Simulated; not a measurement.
# The 1T-CrSSe monolayer under a gate

How does the 1T-CrSSe monolayer take up charge from its gate?

Calculated with an electronic-structure code; plane-wave DFT, PBE-D3(BJ), built-in PAW.

**1. The starting structure**

The cell holds 3 atoms: 1 Se, 1 Cr and 1 S. Its edges and angles: a = 3.125 Å, b = 3.125 Å, c = 37.248 Å, α = 90.0°, β = 90.0°, γ = 120.0°. Vacuum lies along c.

As a file:

```cif
data_structure
_symmetry_space_group_name_H-M 'P 1'
_symmetry_Int_Tables_number 1
_cell_length_a 3.1250
_cell_length_b 3.1250
_cell_length_c 37.2485
_cell_angle_alpha 90.000
_cell_angle_beta 90.000
_cell_angle_gamma 120.000
_cell_volume 315.02
loop_
_atom_site_label
_atom_site_type_symbol
_atom_site_fract_x
_atom_site_fract_y
_atom_site_fract_z
_atom_site_occupancy
Se1 Se 0.66667 0.33333 0.45774 1
Cr2 Cr 0.00000 0.00000 0.50306 1
S3 S 0.33333 0.66667 0.54226 1
```

**2. Relaxation**

The starting cell is a guess, so the in-plane lattice and the atoms are relaxed first, with the slab cut off from its images along the normal.

Contents of input.yaml:

```yaml
crystal:
  lattice:
    - [3.125, 0.0, 0.0]
    - [-1.5625, 2.7063293868, 0.0]
    - [0.0, 0.0, 37.2484613474]
  atoms:
    - { symbol: Se, position: [0.6666666667, 0.3333333333, 0.4577370281] }
    - { symbol: Cr, position: [0.0, 0.0, 0.5030645829], spin: 3.0 }
    - { symbol: S, position: [0.3333333333, 0.6666666667, 0.5422629719] }
  periodic: [true, true, false]
magnetization:
  spin_polarized: true
kpoints:
  mp_grid: { grid: [12, 12, 1] }
hamiltonian:
  xc: pbe
  dispersion: d3bj
scf:
  occupations: { method: fermi_dirac, width: 0.05 }
  convergence: { dr2_threshold: 1.0e-09 }
relax:
  f_tol: 0.004
  max_steps: 90
  cell: {}
output:
  write_potential: true
  write_density: true
  volumetric_format: npy
```

On the command line:

```sh
$ dft run input.yaml --threads 8 --pin off --max-ram 12288MiB --backend cpu --events-out ev --progress --plain --runs-dir out
```

Numbers of over 12 decimals in the logs are rounded to 6 here.

Output:

```text
Warning: relax.cell: scf.convergence.dr2_threshold = 1e-9 eV is looser than the 1.73528729265e-10 eV advised for a relaxation that steers and ends on the stress (1e-10 eV for each atom of the cell: 3, times the square of relax.cell.stress_2d_tol = 0.05 N/m over 13.1 Å (the atoms' height at the walk's start and 5 Å past either face), 3.803e-2 GPa, over a crystal's default 0.05). What an SCF threshold leaves in a stress goes as its square root, and in the free energy as the threshold itself, and one threshold admits the most on a small cell: [figures from the program's tests cut] Set scf.convergence.dr2_threshold to 1.73528729265e-10 eV or tighter. [rest of the remark cut]
Engine: dft, x86_64-unknown-linux-gnu
Pseudopotentials: kind: paw
Pseudopotential: Se, paw, valence charge 16, recommended cutoff 420 eV (normal), Se.paw
Pseudopotential: Cr, paw, valence charge 14, recommended cutoff 420 eV (normal), Cr.paw
Pseudopotential: S, paw, valence charge 6, recommended cutoff 420 eV (normal), S.paw
Functional definition: PBE
  parameter kappa = 0.804
  parameter beta = 0.066725
  exchange = pbe_x(kappa = kappa, mu = beta*pi^2/3)
  correlation = pbe_c(beta = beta)
Crystal: 3 atoms, lattice volume = 315.021 Å³
Basis set: ecut = 420 eV, 6113 PW (Γ), exchange–correlation on 48×48×500 points (8 copies of the dense FFT grid, shifted against one another)
Bands: 24, of which v1, the nominal top of the filled ones, is band 18 counted from 1 (17 counted from 0)
Symmetry: 6 space group operations
Space group: P3m1 (ITA 156), of the structure as read, at distance tolerance 6.8e-5 Å
Magnetic group: BNS 156.49 (UNI 1279), of the structure as read, at distance tolerance 6.8e-5 Å
k-points: 19 of 144 (time reversal used)
Non-local potential: Se, projectors of the file, l = 0: 2, l = 1: 2, l = 2: 3, l = 3: 1
Non-local potential: Cr, projectors of the file, l = 0: 3, l = 1: 2, l = 2: 3, l = 3: 1
Non-local potential: S, projectors of the file, l = 0: 2, l = 1: 2, l = 2: 2
PAW form: soft (Blöchl's): semilocal exchange-correlation on the pseudo side does not see the compensation charge
PAW one-centre angular grid: Se, 590 points (default); XC on 64 Gauss nodes
PAW one-centre angular grid: Cr, 590 points (default); XC on 64 Gauss nodes
PAW one-centre angular grid: S, 110 points (default); XC on 64 Gauss nodes
Initial density: superposition of atomic densities (neutral atoms: chi_scale 0, normalization atom)
Starting moments: Σ|m| = 3 μB on 1 of 3 sites
Initial wavefunctions: pseudopotential atomic-orbital guess
Functional: x = pbe(κ = 0.804, μ = 0.219515), c = pbe(β = 0.066725)
SCF iter   1: F=—  HF=-9752.356781 eV  |F-HF|=—  |Δ(HF+E_count)|=         —  Δρ=3.20e-2 (↑3.20e-2 ↓1.67e-2)  dr2=7.65e0  dr2_m=3.46e-1  M=2.014 μB ∫|m|=2.491 μB  β_m=0.30  ethr=3.10e-3  ⟨swp⟩=16.2  Hψ=7754  notcnv=0
Mixer restart at iter 1: flushing history
preconditioner: auto → LDOS  [metal: Δε(μ)=0.072 eV  Ē_g=9.304 eV  σ=0.050 eV  W_gap=0.33  n_scr=22 (ndim 8)  ℏωp=8.9 eV  f_vac=0.804  D(μ)=2.84/eV (n_scr^D=14)]
spin=Collinear: LDOS preconditioning applied to the charge; magnetization (m = ρ↑ − ρ↓) channel mixes plain (no charge-response kernel on spin).
SCF iter   2: F=—  HF=-9751.260198 eV  |F-HF|=—  |Δ(HF+E_count)|=    1.10e0  Δρ=1.70e-2 (↑1.70e-2 ↓1.12e-2)  dr2=2.89e0  dr2_m=1.02e-1  M=2.060 μB ∫|m|=2.552 μB  β_m=0.47  ethr=3.10e-3  ⟨swp⟩=3.7  Hψ=2241  notcnv=0  defer=36
SCF iter   3: F=—  HF=-9750.925834 eV  |F-HF|=—  |Δ(HF+E_count)|=   3.34e-1  Δρ=3.48e-3 (↑2.40e-3 ↓3.48e-3)  dr2=8.40e-2  dr2_m=9.00e-3  M=2.075 μB ∫|m|=2.573 μB  β_m=0.53  ethr=3.10e-3  ⟨swp⟩=4.0  Hψ=2060  notcnv=0  defer=36
SCF iter   4: F=—  HF=-9750.954134 eV  |F-HF|=—  |Δ(HF+E_count)|=         —  Δρ=1.66e-3 (↑1.60e-3 ↓1.66e-3)  dr2=2.76e-3  dr2_m=6.02e-3  M=1.991 μB ∫|m|=2.459 μB  β_m=0.53  ethr=2.33e-4  ⟨swp⟩=3.3  Hψ=2022  notcnv=0  defer=36
SCF iter   5: F=—  HF=-9750.959576 eV  |F-HF|=—  |Δ(HF+E_count)|=   5.44e-3  Δρ=7.33e-4 (↑6.25e-4 ↓7.33e-4)  dr2=4.14e-4  dr2_m=1.03e-3  M=1.995 μB ∫|m|=2.459 μB  β_m=0.73  ethr=7.66e-6  ⟨swp⟩=3.6  Hψ=2003  notcnv=0  defer=36
SCF iter   6: F=—  HF=-9750.961787 eV  |F-HF|=—  |Δ(HF+E_count)|=   2.21e-3  Δρ=1.29e-4 (↑5.97e-5 ↓1.29e-4)  dr2=6.21e-5  dr2_m=1.83e-5  M=1.996 μB ∫|m|=2.452 μB  β_m=0.72  ethr=1.15e-6  ⟨swp⟩=3.4  Hψ=2323  notcnv=0  defer=36
SCF iter   7: F=—  HF=-9750.961805 eV  |F-HF|=—  |Δ(HF+E_count)|=   1.81e-5  Δρ=9.58e-5 (↑8.39e-5 ↓9.58e-5)  dr2=3.97e-6  dr2_m=2.30e-5  M=1.992 μB ∫|m|=2.445 μB  β_m=0.75  ethr=1.73e-7  ⟨swp⟩=3.4  Hψ=1755  notcnv=0  defer=36
SCF iter   8: F=—  HF=-9750.961808 eV  |F-HF|=—  |Δ(HF+E_count)|=   3.64e-6  Δρ=6.34e-5 (↑6.34e-5 ↓6.12e-5)  dr2=2.25e-6  dr2_m=1.10e-5  M=1.990 μB ∫|m|=2.442 μB  β_m=0.87  ethr=1.10e-8  ⟨swp⟩=3.3  Hψ=1750  notcnv=0  defer=36
SCF iter   9: F=—  HF=-9750.961816 eV  |F-HF|=—  |Δ(HF+E_count)|=   7.81e-6  Δρ=1.96e-5 (↑1.96e-5 ↓9.82e-6)  dr2=2.01e-6  dr2_m=4.61e-7  M=1.988 μB ∫|m|=2.439 μB  β_m=0.77  ethr=6.25e-9  ⟨swp⟩=3.1  Hψ=1983  notcnv=0  defer=36
SCF iter  10: F=—  HF=-9750.961816 eV  |F-HF|=—  |Δ(HF+E_count)|=   3.48e-7  Δρ=6.10e-6 (↑4.93e-6 ↓6.10e-6)  dr2=1.16e-7  dr2_m=7.70e-8  M=1.988 μB ∫|m|=2.439 μB  β_m=0.84  ethr=5.59e-9  ⟨swp⟩=3.2  Hψ=1641  notcnv=0  defer=36
SCF iter  11: F=—  HF=-9750.961817 eV  |F-HF|=—  |Δ(HF+E_count)|=   2.05e-7  Δρ=5.21e-6 (↑4.80e-6 ↓5.21e-6)  dr2=1.02e-8  dr2_m=7.10e-8  M=1.988 μB ∫|m|=2.439 μB  β_m=0.79  ethr=3.23e-10  ⟨swp⟩=3.4  Hψ=1774  notcnv=0  defer=36
SCF iter  12: F=—  HF=-9750.961817 eV  |F-HF|=—  |Δ(HF+E_count)|=   1.99e-7  Δρ=4.00e-7 (↑4.00e-7 ↓2.41e-7)  dr2=1.39e-9  dr2_m=1.36e-10  M=1.988 μB ∫|m|=2.439 μB  β_m=0.74  ethr=2.84e-11  ⟨swp⟩=3.4  Hψ=2050  notcnv=0  defer=36
SCF iter  13: F=-9750.961817 eV  HF=-9750.961817 eV  |F-HF|=2.29e-9  |Δ(HF+E_count)|=   8.47e-9  Δρ=6.01e-8 (↑4.74e-8 ↓6.01e-8)  dr2=4.80e-11  dr2_m=3.00e-12  M=1.988 μB ∫|m|=2.439 μB  ethr=2.78e-12  ⟨swp⟩=7.7  Hψ=6264  notcnv=0
SCF 1 converged in 13 iterations: F = -9750.961817 eV  dr2 = 4.80e-11
  greatest PAW one-centre occupation: 1.000 electrons in one spin orbital (limit 2), on the Cr atom at site 1 (counted from 0), in its partial waves of l = 0
relax step   1: F+E_penalty+E_count = -9750.96181686 eV  Δ(F+E_penalty+E_count) = +0.000e0 eV  max|allowed force component| = 7.743e-1 eV/Å  Δτ_max = 0.0000 Å  P = +3.552 N/m  Ω = 315.021 Å³  fix = [c, alpha, beta]  reactions: c +0.000 N/m  (13 SCF iters, accepted)
Crystal: 3 atoms, lattice volume = 337.577 Å³
[...]
relax step   7: F+E_penalty+E_count = -9751.18298653 eV  Δ(F+E_penalty+E_count) = -4.151e-3 eV  max|allowed force component| = 9.372e-4 eV/Å  Δτ_max = 0.0000 Å  P = +0.095 N/m  Ω = 358.207 Å³  fix = [c, alpha, beta]  reactions: c +0.000 N/m  stress off target by 9.47e-2 N/m on what of the cell is left free  SCF on the basis re-selected at this cell (its energy is not comparable with the rows above)  (9 SCF iters)
[...]
relax step   8: F+E_penalty+E_count = -9751.18303486 eV  Δ(F+E_penalty+E_count) = -4.832e-5 eV  max|allowed force component| = 1.085e-3 eV/Å  Δτ_max = 0.0022 Å  P = +0.006 N/m  Ω = 359.065 Å³  energy of the carried Pulay correction = -2.412e-5 eV  fix = [c, alpha, beta]  reactions: c +0.000 N/m  (7 SCF iters, accepted)
iter 1 solved again at ethr=1.10e-6 eV; its pass at ethr=3.10e-3 eV (dr2=3.96e-4 eV) is discarded
SCF iter   1: F=—  HF=-9751.180717 eV  |F-HF|=—  |Δ(HF+E_count)|=         —  Δρ=4.49e-5 (↑4.49e-5 ↓3.94e-5)  dr2=5.33e-7  dr2_m=7.78e-8  M=2.122 μB ∫|m|=2.880 μB  β_m=0.65  ethr=1.10e-6  ⟨swp⟩=4.6  Hψ=10023  notcnv=0
eigensolver tolerance schedule: the retry pair's looser diagonalisation over-reported the residual by 742.03 of it (diagonalisation noise at 0.36 of the residual, at the tolerance the schedule requests for it); recorded, not acted on — ethr = c·dr2/N_el stays at c = 1.0e-1
preconditioner: auto → LDOS  [metal: Δε(μ)=0.046 eV  Ē_g=8.397 eV  σ=0.050 eV  W_gap=0.23  n_scr=16 (ndim 8)  ℏωp=8.3 eV  f_vac=0.817  D(μ)=2.43/eV (n_scr^D=12)]
spin=Collinear: LDOS preconditioning applied to the charge; magnetization (m = ρ↑ − ρ↓) channel mixes plain (no charge-response kernel on spin).
SCF iter   2: F=—  HF=-9751.182488 eV  |F-HF|=—  |Δ(HF+E_count)|=   1.77e-3  Δρ=1.57e-5 (↑1.57e-5 ↓1.38e-5)  dr2=7.20e-8  dr2_m=9.61e-9  M=2.122 μB ∫|m|=2.880 μB  β_m=0.64  ethr=1.48e-9  ⟨swp⟩=4.2  Hψ=2499  notcnv=0
SCF iter   3: F=—  HF=-9751.183046 eV  |F-HF|=—  |Δ(HF+E_count)|=   5.58e-4  Δρ=9.81e-7 (↑9.81e-7 ↓8.66e-7)  dr2=1.84e-9  dr2_m=5.07e-11  M=2.122 μB ∫|m|=2.880 μB  β_m=0.64  ethr=2.00e-10  ⟨swp⟩=3.8  Hψ=1929  notcnv=0
SCF iter   4: F=—  HF=-9751.183057 eV  |F-HF|=—  |Δ(HF+E_count)|=   1.09e-5  Δρ=1.04e-7 (↑1.00e-7 ↓1.04e-7)  dr2=1.41e-10  dr2_m=2.54e-12  M=2.122 μB ∫|m|=2.880 μB  β_m=0.68  ethr=5.12e-12  ⟨swp⟩=3.7  Hψ=1840  notcnv=0
iter 5 met the thresholds in force, and the SCF goes on: an eigenvalue changes by 0.43 meV, over its tolerance of 0.05 meV (output.eigenvalues, Limitations)
SCF iter   5: F=-9751.183057 eV  HF=-9751.183057 eV  |F-HF|=8.07e-9  |Δ(HF+E_count)|=   1.93e-7  Δρ=3.29e-8 (↑3.16e-8 ↓3.29e-8)  dr2=5.45e-11  dr2_m=5.38e-13  M=2.122 μB ∫|m|=2.880 μB  β_m=0.68  ethr=1.00e-12  ⟨swp⟩=13.7  Hψ=6797  notcnv=0
iter 6 met the thresholds in force, and the SCF goes on: an eigenvalue changes by 0.21 meV, over its tolerance of 0.05 meV (output.eigenvalues, Limitations)
SCF iter   6: F=-9751.183057 eV  HF=-9751.183057 eV  |F-HF|=5.44e-10  |Δ(HF+E_count)|=   7.42e-9  Δρ=3.44e-8 (↑3.44e-8 ↓1.95e-8)  dr2=1.18e-11  dr2_m=2.51e-13  M=2.122 μB ∫|m|=2.880 μB  β_m=1.00  ethr=1.00e-12  ⟨swp⟩=7.5  Hψ=4636  notcnv=0
Mixer restart at iter 6: flushing history
SCF iter   7: F=-9751.183057 eV  HF=-9751.183057 eV  |F-HF|=1.36e-10  |Δ(HF+E_count)|=  6.20e-10  Δρ=2.59e-8 (↑2.59e-8 ↓1.90e-8)  dr2=2.99e-11  dr2_m=6.54e-14  M=2.122 μB ∫|m|=2.880 μB  ethr=1.00e-12  ⟨swp⟩=6.7  Hψ=4685  notcnv=0
SCF 9 converged in 7 iterations: F = -9751.183057 eV  dr2 = 2.99e-11
relax step   9: F+E_penalty+E_count = -9751.18305676 eV  Δ(F+E_penalty+E_count) = -2.190e-5 eV  max|allowed force component| = 1.075e-3 eV/Å  Δτ_max = 0.0000 Å  P = +0.006 N/m  Ω = 359.065 Å³  fix = [c, alpha, beta]  reactions: c +0.000 N/m  stress off target by 5.76e-3 N/m on what of the cell is left free  SCF on the basis re-selected at this cell (its energy is not comparable with the rows above)  (7 SCF iters)
basis re-selected at this cell: Δ(F+E_penalty+E_count) = -2.190e-5 eV, ΔP = -0.000 N/m vs the last step (what re-selecting the basis moved, of the pressure what is left beyond the Pulay correction that the steps carried, after the strain that the cell walked since its last selection, with what the two solves' SCF thresholds leave and, on support functions, any second-order correction that the steps lacked; it is no m [...]
WARN: The output density's exchange-correlation potential varies sharply where the density is thin. Do not read a vacuum level from v_tot or v_xc, or from such a field of the output density. On a cell that repeats whose density bears no net charge and no dipole along the vacuum's axis use v_es (v_loc + v_h of the components); under efield.dipole_correction with no amplitude use v_es + v_field, which holds any externa [...]
SCF converged after 7 iterations
an eigenvalue changed by more than its tolerance at an iteration that met the thresholds in force, so the SCF went on 2 times, its first undamped step at iteration 6: the last check found none over its tolerance
Magnetization: 2.1216 μB (19.0608 up, 16.9392 down)
Absolute magnetization: 2.8690 μB (∫|ρ↑−ρ↓|, with the PAW one-centre terms)
Spin contamination: 0.1966 ħ² per cell (⟨S²⟩ above its minimum at these occupations)
Per-site moments (μB) at R_I (Å): [(-0.170101, 1.036730), (2.166861, 0.949831), (-0.095146, 0.949831)]
Free energy (F): -9751.183057 eV
Harris-Foulkes:  -9751.183057 eV  (|F-HF|=1.36e-10)
Internal energy: -9751.163354 eV  (E = F + TS)
E sigma→0 (E₀):  -9751.173206 eV
Entropy (-TS):   -0.019702 eV (-6.567 meV/atom)
Fermi energy:    -5.577119 eV
--- Per-component energies (eV) ---
  E_band       = -1161.670647
  E_kinetic    = 566.764686
  E_local      = -100860.841235  (includes V_loc(G=0)·N_el)
  E_nonlocal   = -486.001458
  E_hartree    = 50004.074811
  E_xc         = -340.141933
  E_vxc        = -362.558373  (∫ρ·V_xc dr)
  E_paw        = -3708.079406  (= ΣΔE_a)
  E_vpaw       = -27.184115  (= ΣTr[D̂ρ^β])
  E_aug_tail   = -0.000226  (compensation charges beyond the density's cutoff)
  E_ewald      = 45073.830197
  E_disp       = -0.768790  (pairwise vdW)
  E_smearing   = -0.019702  (= −TS)
  E_closure    = 0.000000  (closes the sum)
  Σ components = -9751.183057   (vs F -9751.183057, Δ=0.00e0)
--- Forces (eV/Å), atoms counted from 1 ---
  atom   1  Se     0.00000000     0.00000000    -0.00107521
  atom   2  Cr     0.00000000    -0.00000000     0.00070670
  atom   3  S      0.00000000    -0.00000000     0.00036874
  max |Σ_I F_I| component: 2.37e-7 eV/Å
--- 2D stress c σ (N/m, compression-positive) ---
        0.005765       0.000000       0.000000
       -0.000000       0.005765       0.000000
        0.000000       0.000000       0.000000
  P = ½ c Tr σ = 0.0058 N/m
--- Band table (eV; the first three rows and the last of 38) ---
  k-point 0 ↑: bands = [... 14 lower, -7.2746, -6.8169, -6.8169, -5.9229, -4.6857, -4.6857, -2.4693, -2.4693, ... 2 higher]
  k-point 1 ↑: bands = [... 14 lower, -7.1635, -6.9125, -6.8991, -6.0416, -4.8890, -4.6920, -2.9155, -2.5655, ... 2 higher]
  k-point 2 ↑: bands = [... 14 lower, -7.6147, -7.0691, -6.9147, -6.2181, -5.1887, -4.7851, -3.5922, -2.7453, ... 2 higher]
  k-point 18 ↓: bands = [... 14 lower, -8.6154, -7.8414, -7.8001, -3.8286, -3.6502, -3.5662, -2.7210, -2.3321, ... 2 higher]
  the weakly bound empty levels are not read free of the cell's end (no_gap_told)
--- Relaxed structure (7 steps of the walk, 6 accepted, 2 SCFs on fresh bases) ---
  F+E_penalty+E_count = -9751.18305676 eV   max|allowed force component| = 1.075e-3 eV/Å   (the final SCF, on the basis selected at the relaxed cell)
  cell:  # Å, volume = 359.0645 Å³
    - [3.336313, 1.5640289734080036e-17, 0]
    - [-1.668156, 2.889332, 0]
    - [0, 0, 37.2484613474]
  atoms:
    - { symbol: Se, position: [0.666667, 0.333333, 0.460837] }
    - { symbol: Cr, position: [0, 0, 0.504178] }
    - { symbol: S, position: [0.333333, 0.666667, 0.538049] }
```

Run time: 35 s. Hardware: 8 threads of Intel Xeon 6975P-C (Granite Rapids), shared host; peak memory 1.1 GiB.

Step by step:

```csv
step,energy less that of the first step (eV),largest force component (eV/Å),volume (Å³)
1,0.0000,0.7743,315.02
2,-0.1693,0.3971,337.58
3,-0.2117,0.0616,365.16
4,-0.2170,0.0117,358.43
5,-0.2170,0.0261,357.97
6,-0.2170,0.0009,358.21
7*,-0.2212,0.0009,358.21
8,-0.2212,0.0011,359.06
9*,-0.2212,0.0011,359.06
```

Relaxation steps marked * repeat the geometry before them on a plane-wave basis chosen anew for their cell, so energy and pressure can jump there. Relaxation step 5 was tried and not accepted.

The run keeps the 6 symmetry operations that it works with, so distortions that break them were not tested.

```csv
cell as run,before,after,change
a (Å),3.125,3.336,+6.8 %
b (Å),3.125,3.336,+6.8 %
```

The atoms that moved most (Å, along periodic axes as changes of fractional coordinates times the final cell, across vacuum about the mean position):

```csv
atom,dx,dy,dz,length
S3,0.000,0.000,-0.157,0.157
Se1,0.000,0.000,0.115,0.115
Cr2,0.000,0.000,0.041,0.041
```

Final coordinates:

```xyz
3
Lattice="3.3363 0.0000 0.0000 -1.6682 2.8893 0.0000 0.0000 0.0000 37.2485" Properties=species:S:1:pos:R:3
Se    1.6682    0.9631   17.1655
Cr    0.0000    0.0000   18.7799
S     0.0000    1.9262   20.0415
```

Numbers from this step:

- energy at zero smearing: -9751.1732 eV
- total moment: 2.122 μB
- site moments: -0.1701, 2.167, -0.09515 μB

Site moment by atom:

```csv
atom,site moment (μB)
Se1,-0.17
Cr2,2.17
S3,-0.10
```

The lattice constant a goes from 3.125 to 3.336 Å.

(Continued in part 2 of 4.)

[Logs are printed without paths, hosts, clocks, repeated set-up lines and the standing remarks that a program may print on its own settings, such as how far it seeks lower states.]

[Hosts, paths, dates, database ids (printed as entryN), source tags and the programs' standing remarks are cut or masked in the printed files.]

[Maps of the electrostatic potential energy from the program leave out the sawtooth potential of an applied field or a dipole correction, so their vacuum need not be flat; planar profiles and work functions include it.]
